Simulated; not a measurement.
```
Quasiparticle gap of WS2 (2H monolayer)
1.0
     3.12387    0.00000    0.00000
    -1.56194    2.70535    0.00000
     0.00000    0.00000   29.50000
W S
1 2
Direct
  0.33333 0.66667 0.50000
  0.66667 0.33333 0.55331
  0.66667 0.33333 0.44669
# method: G0W0 on HSE06, plane waves, PAW (and 1 further level or step)
# program: unnamed code
# settings of one run: cutoff 420 eV, 9×9×1 k-mesh, default PAW, empty bands 224, screening cutoff 54 eV, screening contour deformation, QP bands (v2, c2)
# cost: 2 runs, 100 s in all on 1 × NVIDIA H100 80GB HBM3 (shared by 6 runs) with 3 threads of AMD EPYC 7R13 (Zen 3), shared host (the runs of this entry)
# notes: In doubt: masses and optical values from hybrid runs of this build are listed as unsure (in some of the runs), which bears on the screening that GW takes from such a start. Values taken over the cell’s volume include its vacuum. The structure was relaxed with PBEsol-D3(BJ). Limits: coarse mesh for a sheet; no spin-orbit coupling. The differences hold parts that these runs do not separate: finite bands, cutoffs and mesh, points of the zone that were not corrected, the start of G0W0, spin-orbit coupling missing from it, static nuclei, no electron-hole attraction, a cell that is not a measured one, and what each experiment reads as the gap. [rest of the remark cut]
# HSE06 gap over mesh and listed points: 2.562 eV, direct, at k = (0.333, 0.333, 0.000)
# G0W0@HSE06 gap over 10 of 12 irreducible mesh points: 3.154 eV, direct, at k = (0.333, 0.333, 0.000)
# GW settings: 9×9×1 mesh, 224 empty bands, screening to 54 eV
# known limits: finite bands, screening cutoff and k mesh; no spin-orbit coupling in G0W0
```

```
MoS2 (2H monolayer): band gap by G0W0 on HSE06
1.0
     3.11680    0.00000    0.00000
    -1.55840    2.69923    0.00000
     0.00000    0.00000   29.50000
Mo S
1 2
Direct
  0.33333 0.66667 0.50000
  0.66667 0.33333 0.55303
  0.66667 0.33333 0.44697
# method: G0W0 on HSE06, plane waves, PAW (and 1 further level or step)
# program: unnamed code
# settings of one run: cutoff 420 eV, 9×9×1 k-mesh, default PAW, empty bands 223, screening cutoff 54 eV, screening contour deformation, QP bands (v2, c2)
# cost: 2 runs, 1.8 min in all on 1 × NVIDIA H100 80GB HBM3 (shared by 6 runs) with 3 threads of AMD EPYC 7R13 (Zen 3), shared host (the runs of this entry)
# notes: In doubt: masses and optical values from hybrid runs of this build are listed as unsure (in some of the runs), which bears on the screening that GW takes from such a start. Values taken over the cell’s volume include its vacuum. The structure was relaxed with PBEsol-D3(BJ). Limits: coarse mesh for a sheet; no spin-orbit coupling. The differences hold parts that these runs do not separate: finite bands, cutoffs and mesh, points of the zone that were not corrected, the start of G0W0, spin-orbit coupling missing from it, static nuclei, no electron-hole attraction, a cell that is not a measured one, and what each experiment reads as the gap. [rest of the remark cut]
# HSE06 gap over mesh and listed points: 2.393 eV, direct, at k = (0.333, 0.333, 0.000)
# G0W0@HSE06 gap over 11 of 12 irreducible mesh points: 2.918 eV, direct, at k = (0.333, 0.333, 0.000)
# GW settings: 9×9×1 mesh, 223 empty bands, screening to 54 eV
# known limits: finite bands, screening cutoff and k mesh; no spin-orbit coupling in G0W0
```

```
Quasiparticle gap of MoS2/WS2 (heterobilayer)
1.0
     3.11912    0.00000    0.00000
    -1.55956    2.70123    0.00000
     0.00000    0.00000   41.10000
Mo S W
1 4 1
Direct
  0.33333 0.66667 0.42892
  0.66667 0.33333 0.46684
  0.66667 0.33333 0.39089
  0.00000 0.00000 0.60911
  0.00000 0.00000 0.53259
  0.66667 0.33333 0.57084
# method: G0W0 on HSE06, plane waves, PAW (and 1 further level or step)
# program: unnamed code
# settings of one run: cutoff 420 eV, 9×9×1 k-mesh, default PAW, empty bands 312, screening cutoff 54 eV, screening contour deformation, QP bands (v2, c2), start mismatch 0
# cost: 2 runs, 3.9 min in all on 1 × NVIDIA H100 80GB HBM3 (shared by 6 runs) with 3 threads of AMD EPYC 7R13 (Zen 3), shared host (the runs of this entry)
# notes: In doubt: masses and optical values from hybrid runs of this build are listed as unsure (in some of the runs), which bears on the screening that GW takes from such a start. Values taken over the cell’s volume include its vacuum. The program’s warnings: metallic iterate. The structure was relaxed with PBEsol-D3(BJ). Limits: coarse mesh for a sheet; no spin-orbit coupling. For the G0W0 step: the program’s warnings for this run: metallic iterate.
# HSE06 gap over mesh and listed points: 1.659 eV, from k = Γ to k = (0.333, 0.333, 0.000)
# G0W0@HSE06 gap over 9 of 12 irreducible mesh points: 2.009 eV, from k = Γ to k = (0.111, 0.222, 0.000)
# GW settings: 9×9×1 mesh, 312 empty bands, screening to 54 eV
# known limits: finite bands, screening cutoff and k mesh; no spin-orbit coupling in G0W0
```

[Paths, hosts, dates, memory and timing lines, banners, echoed tables and standing remarks are left out of the program output.]

[Logs are printed without paths, hosts, clocks, repeated set-up lines and the standing remarks that a program may print on its own settings, such as how far it seeks lower states.]

[Runs of the session that timed out or met a known fault of the program may be left out.]

[Cells called generated may have been cut or substituted from an entry of the Crystallography Open Database or the Materials Project.]

[Hosts, paths, dates, database ids (printed as entryN), source tags and the programs' standing remarks are cut or masked in the printed files.]
